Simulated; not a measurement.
# Calculated records

### The stack of 2H-WSSe under Hf2CS2 MXene, shifted by two thirds of the diagonal between two gates

The cell holds 8 atoms: 1 Se, 1 W, 3 S, 2 Hf and 1 C. Cell: a = 3.338 Å, b = 3.338 Å, c = 54.686 Å, α = 90.0°, β = 90.0°, γ = 120.0°. Regions: layer 1: 2H-WSSe, 3 atoms (1 Se, 1 W and 1 S); layer 2: Hf2CS2 MXene, 5 atoms (2 S, 2 Hf and 1 C). Vacuum lies along c.

```xyz
8
Lattice="3.3380 0.0000 0.0000 -1.6690 2.8908 0.0000 0.0000 0.0000 54.6862" Properties=species:S:1:pos:R:3
Se    0.0000    1.9272   21.4000
W     0.0000    0.0000   23.0780
S     0.0000    1.9272   24.5706
S     0.0000    0.0000   27.4517
Hf    0.0000    1.9272   29.0495
C     1.6690    0.9636   30.3650
Hf    0.0000    0.0000   31.6916
S     0.0000    1.9272   33.2862
```

| Property | Result |
| --- | --- |
| method | plane-wave DFT, PBE-D3(BJ), built-in PAW (and 1 further level or step) |
| program | unnamed code |
| settings of one run | cutoff 420 eV, 24×24×1 k-mesh, Fermi-Dirac occupations, smearing width 0.02585 eV, 2 layers, gates two, opposite, displacement field 0, PAW set soft 2, distance from the layer to a gate 4.5 Å |
| cost | 9 runs, 25 min in all on 4 threads of Arm Neoverse V1, shared host (the runs of this entry) |
| notes | The program’s warnings: xc potential rough in thin density. The main runs have no spin polarisation; a magnetic state could lie lower and would change these results. Spin-orbit coupling is left out, which matters for the bands of elements this heavy. The MXene’s terminations sit over the metal atoms of its far layer; the site over carbon or nitrogen, which some compounds prefer, was not run. |
| gap with uncharged gates | none |
| electrostatic distance between the gates | 7.33 Å |
| geometric distance between the gates | 20.9 Å |
| gap at 3.62 V/nm | none |

The stack has no gap, with or without a field of 3.6 V/nm. The layers screen the field: the voltage is that of a vacuum gap 13.6 Å narrower than the real distance.

[Logs are printed without paths, hosts, clocks, repeated set-up lines and the standing remarks that a program may print on its own settings, such as how far it seeks lower states.]

[Hosts, paths, dates, database ids (printed as entryN), source tags and the programs' standing remarks are cut or masked in the printed files.]

[Maps of the electrostatic potential energy from the program leave out the sawtooth potential of an applied field or a dipole correction, so their vacuum need not be flat; planar profiles and work functions include it.]
